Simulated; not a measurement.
# HfB2/GaN/NbN: conductance against the thickness of the layer, part 4 of 7

Wanted: T(E), the conductance and its decay constant for HfB2/GaN/NbN. The lower electrode is HfB2 AlB2(0001), the upper one NbN rock salt(111); the barrier is GaN zinc blende(111) (whole bilayers). In the first transport cell, after relaxation, the nearest pair of electrode and barrier is Hf–N at 2.09 Å, along the normal, at the lower face and Nb–Ga at 3.04 Å, at a slant, at the upper one. All share a net of side 3.217 Å, which strains the lower electrode by +2.1 %, the upper one by +2.9 % and the barrier by +0.0 %, against typed lattice constants near PBE's. The first steps treat the bulk electrodes alone.

PBE DFT, plane waves, PAW files (the session's first sound run).

So far, transmission at the Fermi level (a spin, zone mean): step 5 (T(E) of the junction) 0.00105. Also channels of the lower lead: step 5 0.354.

## 6. Conductance on a fine mesh, atomic planes in the barrier 4, gap between the electrodes 7.9 Å

Level of this step: PBE DFT, plane waves, PAW files; ballistic transmission by layer matching between semi-infinite leads.

System of this step: HfB2/GaN/NbN. The cell holds 41 atoms: 8 Hf, 14 B, 9 N, 2 Ga and 8 Nb. Its edges and angles: a = 3.217 Å, b = 3.217 Å, c = 63.271 Å, α = 90.0°, β = 90.0°, γ = 120.0°. Regions: left electrode, 22 atoms (8 Hf and 14 B); barrier, 4 atoms (2 N and 2 Ga); right electrode, 15 atoms (8 Nb and 7 N). Vacuum lies along c.

The conductance needs T(E) within ten thermal energies of the Fermi level, on steps under 1.5 kT, and a finer mesh (30×30), since the current can rest on few wavevectors.

input.yaml

```yaml
crystal:
  lattice:
    - [3.217, 0.0, 0.0]
    - [-1.6085, 2.786003724, 0.0]
    - [0.0, 0.0, 63.2711522492]
  atoms:
    - { symbol: Hf, position: [0.0, 0.0, 0.1106349379] }
    - { symbol: B, position: [0.33333333, 0.66666667, 0.1378629614] }
    - { symbol: B, position: [0.66666667, 0.33333333, 0.1378629614] }
    - { symbol: Hf, position: [0.0, 0.0, 0.1650909849] }
    - { symbol: B, position: [0.33333333, 0.66666667, 0.1923190085] }
    - { symbol: B, position: [0.66666667, 0.33333333, 0.1923190085] }
    - { symbol: Hf, position: [0.0, 0.0, 0.219547032] }
    - { symbol: B, position: [0.33333333, 0.66666667, 0.2467750555] }
    - { symbol: B, position: [0.66666667, 0.33333333, 0.2467750555] }
    - { symbol: Hf, position: [0.0, 0.0, 0.274003079] }
    - { symbol: B, position: [0.33333333, 0.66666667, 0.3012311025] }
    - { symbol: B, position: [0.66666667, 0.33333333, 0.3012311025] }
    - { symbol: Hf, position: [0.0, 0.0, 0.328459126] }
    - { symbol: B, position: [0.33333333, 0.66666667, 0.3556871496] }
    - { symbol: B, position: [0.66666667, 0.33333333, 0.3556871496] }
    - { symbol: Hf, position: [0.0, 0.0, 0.3829151731] }
    - { symbol: B, position: [0.33333333, 0.66666667, 0.4101431966] }
    - { symbol: B, position: [0.66666667, 0.33333333, 0.4101431966] }
    - { symbol: Hf, position: [0.0, 0.0, 0.4373712201] }
    - { symbol: B, position: [0.33333333, 0.66666667, 0.4645992436] }
    - { symbol: B, position: [0.66666667, 0.33333333, 0.4645992436] }
    - { symbol: Hf, position: [0.0, 0.0, 0.4922333896] }
    - { symbol: "N", position: [0.0, 0.0, 0.5253437451] }
    - { symbol: Ga, position: [0.33333333, 0.66666667, 0.5360778384] }
    - { symbol: "N", position: [0.33333333, 0.66666667, 0.5667732928] }
    - { symbol: Ga, position: [0.66666667, 0.33333333, 0.5790457739] }
    - { symbol: Nb, position: [0.0, 0.0, 0.6171563328] }
    - { symbol: "N", position: [0.33333333, 0.66666667, 0.6354534639] }
    - { symbol: Nb, position: [0.66666667, 0.33333333, 0.6549851253] }
    - { symbol: "N", position: [0.0, 0.0, 0.6745167867] }
    - { symbol: Nb, position: [0.33333333, 0.66666667, 0.6940484481] }
    - { symbol: "N", position: [0.66666667, 0.33333333, 0.7135801095] }
    - { symbol: Nb, position: [0.0, 0.0, 0.7331117709] }
    - { symbol: "N", position: [0.33333333, 0.66666667, 0.7526434323] }
    - { symbol: Nb, position: [0.66666667, 0.33333333, 0.7721750937] }
    - { symbol: "N", position: [0.0, 0.0, 0.7917067551] }
    - { symbol: Nb, position: [0.33333333, 0.66666667, 0.8112384165] }
    - { symbol: "N", position: [0.66666667, 0.33333333, 0.8307700779] }
    - { symbol: Nb, position: [0.0, 0.0, 0.8503017393] }
    - { symbol: "N", position: [0.33333333, 0.66666667, 0.8698334007] }
    - { symbol: Nb, position: [0.66666667, 0.33333333, 0.8893650621] }
kpoints:
  mp_grid: { grid: [12, 12, 1] }
scf:
  occupations: { method: fermi_dirac, width: 0.1 }
  max_iter: 150
hamiltonian:
  xc: pbe
output:
  transmission:
    kmesh: [30, 30]
    e_range: [-0.26, 0.27]
    de: 0.0375
    leads: [[9, 12], [33, 35]]
```

Started as:

```console
$ dft run input.yaml --threads 4 --pin off --max-ram 10240MiB --backend cpu --events-out ev --progress --plain --runs-dir out
```

Numbers of over 12 decimals in the logs are rounded to 6 here.

Log:

```text
[...]
Crystal: 41 atoms, lattice volume = 567.072 Å³
Basis set: ecut = 420 eV, 11263 PW (Γ)
Bands: 255, of which v1, the nominal top of the filled ones, is band 213 counted from 1 (212 counted from 0)
Symmetry: 6 space group operations
[...]
k-points: 19 of 144 (time reversal used)
[...]
SCF iter   1: F=—  HF=-175427.093270 eV  |F-HF|=—  |Δ(HF+E_count)|=         —  Δρ=7.59e-3  dr2=8.29e1  ethr=1.77e-3  ⟨swp⟩=7.5  Hψ=20750  notcnv=0  defer=39
[...]
SCF iter  11: F=-175426.842039 eV  HF=-175426.842039 eV  |F-HF|=7.52e-8  |Δ(HF+E_count)|=   7.54e-9  Δρ=1.12e-6  dr2=7.94e-8  ethr=2.35e-11  ⟨swp⟩=12.7  Hψ=19637  notcnv=0
SCF 1 converged in 11 iterations: F = -175426.842039 eV  dr2 = 7.94e-8
[...]
transmission: 450 of 4459 steps passed
transmission: 893 of 4459 steps passed
[...]
transmission: 4459 of 4459 steps passed
SCF converged after 11 iterations
Free energy (F): -175426.842039 eV
[...]
Internal energy: -175426.382210 eV  (E = F + TS)
E sigma→0 (E₀):  -175426.612125 eV
Entropy (-TS):   -0.459829 eV (-11.215 meV/atom)
Fermi energy:    14.279453 eV
[...]
--- Band table (eV; the first three rows and the last of 19) ---
  k-point 0: bands = [... 209 lower, 13.7047, 13.7697, 13.7811, 14.1623, 14.2289, 14.3035, 14.3035, 14.3171, ... 38 higher]
  k-point 1: bands = [... 209 lower, 13.7460, 13.8274, 13.8673, 13.9742, 14.2659, 14.3363, 14.4002, 14.4083, ... 38 higher]
  k-point 2: bands = [... 209 lower, 13.6170, 13.6487, 13.6756, 13.7403, 14.0249, 14.0981, 14.1799, 14.1815, ... 38 higher]
  k-point 18: bands = [... 209 lower, 13.8863, 14.1922, 14.2899, 14.4123, 14.4675, 14.4675, 14.6589, 14.7153, ... 38 higher]
--- Transmission ---
  basis      : 85 plane waves across, 49 finite elements along
  points     : 91, standing for a mesh of 30 x 30
  filling    : by the input's occupations and mesh, since the crystals that have channels conduct as metals do. If one of these is a semiconductor, that mesh has misplaced its level
[...]
crystal 0  : B2Hf1, at the sites [9, 12], period 3.4455 Å, over 24.12 Å; its Hamiltonian steps by up to 69.5 meV: too much for a lead, lay more layers or, if its atoms are ordered, name the step of that order
[...]
filled         : 58.6 meV under the level at which it is neutral
    channels       : 2.966667e-1 a spin
    conductance    : 2.5929e14 S/m² at 300 K; may be off by some 0.0 % by where its bands' edges are placed, 23.2 % from the k-mesh, 6.7 % from the distance to neutral
    slowest decay  : 0.0355 /Å at (0.1333, 0.1000)
[...]
filled         : 7.7 meV over the level at which it is neutral
    channels       : 1.888889e0 a spin
[...]
slowest decay  : 0.0033 /Å at (0.2333, 0.2000)
  junction   : crystal 0 to crystal 1, 18.90 to 46.28 Å
    transmission   : 1.090024e-2 a spin
    conductance    : 1.1635e13 S/m² at 300 K (1.9605e13 on every other point, 1.1783e13 on every other energy)
    error estimate : 1.3 % from the energy spacing and 2.2 % from band edges of the leads and from resonances (wavevectors taken as independent; lower de), 57.2 % from the k-mesh, 174.4 % from the steps of its leads' Hamiltonians or their offsets (lay more layers), 5.4 % from the distance to neutral
    resistance     : 8.3706e-2 Ω µm² beyond half of each lead's own
```

Elapsed: 4.9 min, on 4 threads of Arm Neoverse V1, shared host; peak memory 4.1 GiB.

Numbers from this step:

```
free energy                                         : -175426.8420 eV
Fermi energy                                        : 14.28 eV
transmission at the Fermi level (a spin, zone mean) : 0.01090
channels of the lower lead                          : 0.2967
channels of the upper lead                          : 1.889
potential step in the lower lead                    : 69.5 meV
ballistic conductance of the lower lead             : 2.59e14 S/m²
potential step in the upper lead                    : 31.1 meV
ballistic conductance of the upper lead             : 1.61e15 S/m²
junction conductance                                : 1.16e13 S/m²
error estimates by source, in the log's order       : 1.3, 2.2, 57.2, 174.4, 5.4 %
resistance-area product beyond the leads            : 0.08371 Ω um²
```

One spin. Transmission, zone mean against energy, zero at the Fermi level:

```tsv
energy (eV)	transmission, zone mean
-0.260	0.00478
-0.223	0.00349
-0.185	0.00329
-0.147	0.00303
-0.110	0.0107
-0.072	0.0131
-0.035	0.0182
0.003	0.0109
0.040	0.0125
0.077	0.0119
0.115	0.0199
0.152	0.0269
0.190	0.0298
0.228	0.0284
0.265	0.0338
```

One spin. The open channels, zone mean by energy, zero at the Fermi level:

```tsv
energy (eV)	lower lead	upper lead
-0.260	0.174	1.91
-0.223	0.181	1.91
-0.185	0.221	1.91
-0.147	0.268	1.86
-0.110	0.288	1.82
-0.072	0.314	1.79
-0.035	0.297	1.80
0.003	0.297	1.89
0.040	0.297	1.88
0.077	0.33	1.92
0.115	0.403	1.90
0.152	0.417	1.90
0.190	0.443	1.95
0.228	0.47	1.98
0.265	0.457	1.98
```

Transmission over k1 and k2. At 0.0025 eV from the Fermi level.

Ten even steps from '0' (0.000) to '9' (0.231), each cell a mean:
```
000000091900000000001100011000
000000000000000000000000000000
000000000000000000002000000001
500000000010000000003300000001
270000000003000000000900000000
040000000000000000000111000000
670000000000000000000007331001
100000120000000000031000010000
000000000000000000000000000000
000000000000000000000000000000
000000000000000000000000000000
000000000000000000000000000000
000000000000000000000000000000
000000000003000000000003000000
520014240000000000000000000004
200000241000000000000000000006
000000000900000000030000000009
600000000420000000001000000000
120000000030000000000000000000
000000000000000000000000000000
000010000010000000000515000000
000004400540000000003803430000
```
Columns: k1 (b1) from -0.5 to 0.467; rows upwards: k2 (b2) from -0.5 to 0.467.

G = 1.2e13 S/m² (1/G = 0.0859 Ω µm²). The largest error estimate is 174 %, from the leads' potential steps. In the worse lead the potential repeats within 70 meV, which the program flags as too much for a lead, so G carries that doubt. By hand, Landauer's formula with T at one energy: G = (e²/h) ΣT / A = 3.874e-5 S × 0.0218 / 8.963 Å² = 9.4e12 S/m², with T summed over both spins. The printed value averages T over the Fermi window and is 1.2 times this.

## 7. Conductance, 43 atoms

System of this step: HfB2/GaN/NbN. The cell holds 43 atoms: 8 Hf, 14 B, 10 N, 3 Ga and 8 Nb. Cell: a = 3.217 Å, b = 3.217 Å, c = 65.902 Å, α = 90.0°, β = 90.0°, γ = 120.0°. Regions: left electrode, 22 atoms (8 Hf and 14 B); barrier, 6 atoms (3 N and 3 Ga); right electrode, 15 atoms (8 Nb and 7 N). Vacuum lies along c.

Barrier layers are added or taken out in the middle, and the relaxed faces stay.

input.yaml

```yaml
crystal:
  lattice:
    - [3.217, 0.0, 0.0]
    - [-1.6085, 2.786003724, 0.0]
    - [0.0, 0.0, 65.9022445236]
  atoms:
    - { symbol: Hf, position: [0.0, 0.0, 0.1062179301] }
    - { symbol: B, position: [0.33333333, 0.66666667, 0.1323588974] }
    - { symbol: B, position: [0.66666667, 0.33333333, 0.1323588974] }
    - { symbol: Hf, position: [0.0, 0.0, 0.1584998647] }
    - { symbol: B, position: [0.33333333, 0.66666667, 0.1846408321] }
    - { symbol: B, position: [0.66666667, 0.33333333, 0.1846408321] }
    - { symbol: Hf, position: [0.0, 0.0, 0.2107817994] }
    - { symbol: B, position: [0.33333333, 0.66666667, 0.2369227667] }
    - { symbol: B, position: [0.66666667, 0.33333333, 0.2369227667] }
    - { symbol: Hf, position: [0.0, 0.0, 0.2630637341] }
    - { symbol: B, position: [0.33333333, 0.66666667, 0.2892047014] }
    - { symbol: B, position: [0.66666667, 0.33333333, 0.2892047014] }
    - { symbol: Hf, position: [0.0, 0.0, 0.3153456687] }
    - { symbol: B, position: [0.33333333, 0.66666667, 0.3414866361] }
    - { symbol: B, position: [0.66666667, 0.33333333, 0.3414866361] }
    - { symbol: Hf, position: [0.0, 0.0, 0.3676276034] }
    - { symbol: B, position: [0.33333333, 0.66666667, 0.3937685707] }
    - { symbol: B, position: [0.66666667, 0.33333333, 0.3937685707] }
    - { symbol: Hf, position: [0.0, 0.0, 0.4199095381] }
    - { symbol: B, position: [0.33333333, 0.66666667, 0.4460505054] }
    - { symbol: B, position: [0.66666667, 0.33333333, 0.4460505054] }
    - { symbol: Hf, position: [0.0, 0.0, 0.4725813812] }
    - { symbol: "N", position: [0.0, 0.0, 0.5043698332] }
    - { symbol: Ga, position: [0.33333333, 0.66666667, 0.5146753768] }
    - { symbol: "N", position: [0.33333333, 0.66666667, 0.5441453407] }
    - { symbol: Ga, position: [0.66666667, 0.33333333, 0.5546135841] }
    - { symbol: "N", position: [0.66666667, 0.33333333, 0.5840695086] }
    - { symbol: Ga, position: [0.0, 0.0, 0.5958520211] }
    - { symbol: Nb, position: [0.33333333, 0.66666667, 0.6324410476] }
    - { symbol: "N", position: [0.66666667, 0.33333333, 0.650007681] }
    - { symbol: Nb, position: [0.0, 0.0, 0.6687595571] }
    - { symbol: "N", position: [0.33333333, 0.66666667, 0.6875114331] }
    - { symbol: Nb, position: [0.66666667, 0.33333333, 0.7062633092] }
    - { symbol: "N", position: [0.0, 0.0, 0.7250151853] }
    - { symbol: Nb, position: [0.33333333, 0.66666667, 0.7437670614] }
    - { symbol: "N", position: [0.66666667, 0.33333333, 0.7625189374] }
    - { symbol: Nb, position: [0.0, 0.0, 0.7812708135] }
    - { symbol: "N", position: [0.33333333, 0.66666667, 0.8000226896] }
    - { symbol: Nb, position: [0.66666667, 0.33333333, 0.8187745656] }
    - { symbol: "N", position: [0.0, 0.0, 0.8375264417] }
    - { symbol: Nb, position: [0.33333333, 0.66666667, 0.8562783178] }
    - { symbol: "N", position: [0.66666667, 0.33333333, 0.8750301939] }
    - { symbol: Nb, position: [0.0, 0.0, 0.8937820699] }
kpoints:
  mp_grid: { grid: [12, 12, 1] }
scf:
  occupations: { method: fermi_dirac, width: 0.1 }
  max_iter: 150
hamiltonian:
  xc: pbe
output:
  transmission:
    kmesh: [30, 30]
    e_range: [-0.26, 0.27]
    de: 0.0375
    leads: [[9, 12], [35, 37]]
```

Log:

```text
[...]
Crystal: 43 atoms, lattice volume = 590.654 Å³
Basis set: ecut = 420 eV, 11741 PW (Γ)
Bands: 266, of which v1, the nominal top of the filled ones, is band 222 counted from 1 (221 counted from 0)
Symmetry: 6 space group operations
[...]
k-points: 19 of 144 (time reversal used)
[...]
SCF iter   1: F=—  HF=-179594.891792 eV  |F-HF|=—  |Δ(HF+E_count)|=         —  Δρ=6.78e-3  dr2=5.87e1  ethr=1.77e-3  ⟨swp⟩=7.4  Hψ=21555  notcnv=0  defer=60
[...]
SCF iter  11: F=-179594.690826 eV  HF=-179594.690826 eV  |F-HF|=6.11e-8  |Δ(HF+E_count)|=   5.94e-9  Δρ=9.32e-7  dr2=6.34e-8  ethr=2.26e-11  ⟨swp⟩=14.0  Hψ=20811  notcnv=0
SCF 1 converged in 11 iterations: F = -179594.690826 eV  dr2 = 6.34e-8
[...]
transmission: 477 of 4732 steps passed
transmission: 947 of 4732 steps passed
[...]
transmission: 4732 of 4732 steps passed
SCF converged after 11 iterations
Free energy (F): -179594.690826 eV
[...]
Internal energy: -179594.227777 eV  (E = F + TS)
E sigma→0 (E₀):  -179594.459301 eV
Entropy (-TS):   -0.463049 eV (-10.769 meV/atom)
Fermi energy:    14.133104 eV
[...]
--- Band table (eV; the first three rows and the last of 19) ---
  k-point 0: bands = [... 218 lower, 13.5566, 13.6213, 13.6300, 14.0097, 14.0795, 14.1558, 14.1558, 14.1736, ... 40 higher]
  k-point 1: bands = [... 218 lower, 13.5985, 13.6794, 13.7192, 13.8254, 14.1171, 14.1889, 14.2519, 14.2603, ... 40 higher]
  k-point 2: bands = [... 218 lower, 13.4704, 13.5007, 13.5241, 13.5946, 13.8781, 13.9520, 14.0322, 14.0332, ... 40 higher]
  k-point 18: bands = [... 218 lower, 13.7373, 14.0521, 14.1598, 14.2616, 14.3212, 14.3212, 14.4712, 14.5273, ... 40 higher]
--- Transmission ---
  basis      : 85 plane waves across, 52 finite elements along
  points     : 91, standing for a mesh of 30 x 30
[...]
filled         : 59.3 meV under the level at which it is neutral
    channels       : 2.966667e-1 a spin
[...]
slowest decay  : 0.0356 /Å at (0.1333, 0.1000)
[...]
filled         : 8.1 meV over the level at which it is neutral
    channels       : 1.888889e0 a spin
[...]
slowest decay  : 0.0032 /Å at (0.2333, 0.2000)
  junction   : crystal 0 to crystal 1, 19.22 to 48.91 Å
    transmission   : 7.471455e-4 a spin
[...]
resistance     : 8.9428e-1 Ω µm² beyond half of each lead's own
```

The job ended after 5.3 min (4 threads; peak memory 4.4 GiB; 20 min of CPU time).

This step gave:

| Quantity | Value |
| --- | --- |
| free energy | -179594.6908 eV |
| Fermi energy | 14.13 eV |
| transmission at the Fermi level (a spin, zone mean) | 7.47e-4 |
| potential step in the lower lead | 39 meV |
| potential step in the upper lead | 32.1 meV |
| junction conductance | 1.12e12 S/m² |
| error estimates by source, in the log's order | 5.9, 22.2, 54.4, 110.7, 29 % |
| resistance-area product beyond the leads | 0.8943 Ω um² |

One spin. Transmission, zone mean against energy, zero at the Fermi level:

```tsv
energy (eV)	transmission, zone mean
-0.260	4.0e-4
-0.223	3.8e-4
-0.185	6.9e-4
-0.147	8.6e-4
-0.110	0.00160
-0.072	0.00149
-0.035	0.00135
0.003	7.5e-4
0.040	0.00129
0.077	0.00160
0.115	0.00249
0.152	0.00358
0.190	0.00340
0.228	0.00383
0.265	0.00531
```

One spin. The open channels, zone mean by energy, zero at the Fermi level:

```tsv
energy (eV)	lower lead	upper lead
-0.260	0.174	1.91
-0.223	0.194	1.91
-0.185	0.221	1.91
-0.147	0.268	1.85
-0.110	0.281	1.82
-0.072	0.314	1.79
-0.035	0.297	1.81
0.003	0.297	1.89
0.040	0.297	1.88
0.077	0.323	1.92
0.115	0.39	1.90
0.152	0.417	1.90
0.190	0.443	1.95
0.228	0.47	1.98
0.265	0.457	1.98
```

Transmission over k1 and k2. At 0.0025 eV from the Fermi level.

Values in units of 1e-3, 12 rows by 16 columns, each cell a mean:
```
0.0 0.0 0.0 0.4 1.8 0.6 0.0 0.0 0.0 0.0 0.8 3.3 0.0 1.8 2.1 0.2
1.1 0.0 0.0 0.0 0.1 1.0 0.0 0.0 0.0 0.0 1.3 3.6 0.0 0.0 0.4 3.3
2.8 0.2 0.0 0.0 0.0 1.5 2.1 0.0 0.0 0.0 0.0 2.7 0.3 0.0 0.0 0.0
3.9 0.2 0.8 1.1 0.0 0.0 0.9 0.0 0.0 0.0 1.4 0.8 1.7 3.9 2.6 3.5
0.0 0.0 0.0 1.8 1.3 0.6 0.1 0.7 0.2 0.7 2.7 0.3 0.0 0.0 0.0 0.0
0.0 0.0 0.0 0.0 0.0 0.0 0.3 3.2 2.7 0.7 0.0 0.0 0.0 0.0 0.0 0.0
0.0 0.0 0.0 0.0 0.0 0.0 0.5 0.9 2.7 1.5 0.1 0.4 0.0 0.0 0.0 0.0
1.8 0.7 1.6 0.4 0.1 2.4 2.6 0.0 0.1 0.1 0.0 0.4 2.6 1.9 0.1 0.0
2.8 1.7 2.1 2.5 1.6 0.4 0.0 0.0 0.0 0.7 1.2 0.0 0.0 0.0 0.1 2.4
3.9 0.2 0.0 0.0 1.3 3.2 0.0 0.0 0.0 0.0 2.9 0.6 0.0 0.0 0.0 0.4
0.7 2.2 0.8 0.0 0.9 2.8 0.0 0.0 0.0 0.0 0.1 0.2 0.0 0.0 0.0 0.0
0.0 0.1 2.9 2.5 1.3 4.3 0.0 0.0 0.0 0.0 0.7 3.4 2.0 2.1 0.0 0.0
```
Columns: k1 (b1) from -0.5 to 0.467; rows upwards: k2 (b2) from -0.5 to 0.467.

G = 1.1e12 S/m² (1/G = 0.897 Ω µm²), 0.096 times the step before of this kind. The largest error estimate is 111 %, from the leads' potential steps. In the worse lead the potential repeats within 39 meV, which the program flags as too much for a lead, so G carries that doubt.

[end of part 4 of 7]

[Logs are printed without paths, hosts, clocks, repeated set-up lines and the standing remarks that a program may print on its own settings, such as how far it seeks lower states.]

[Hosts, paths, dates, database ids (printed as entryN), source tags and the programs' standing remarks are cut or masked in the printed files.]
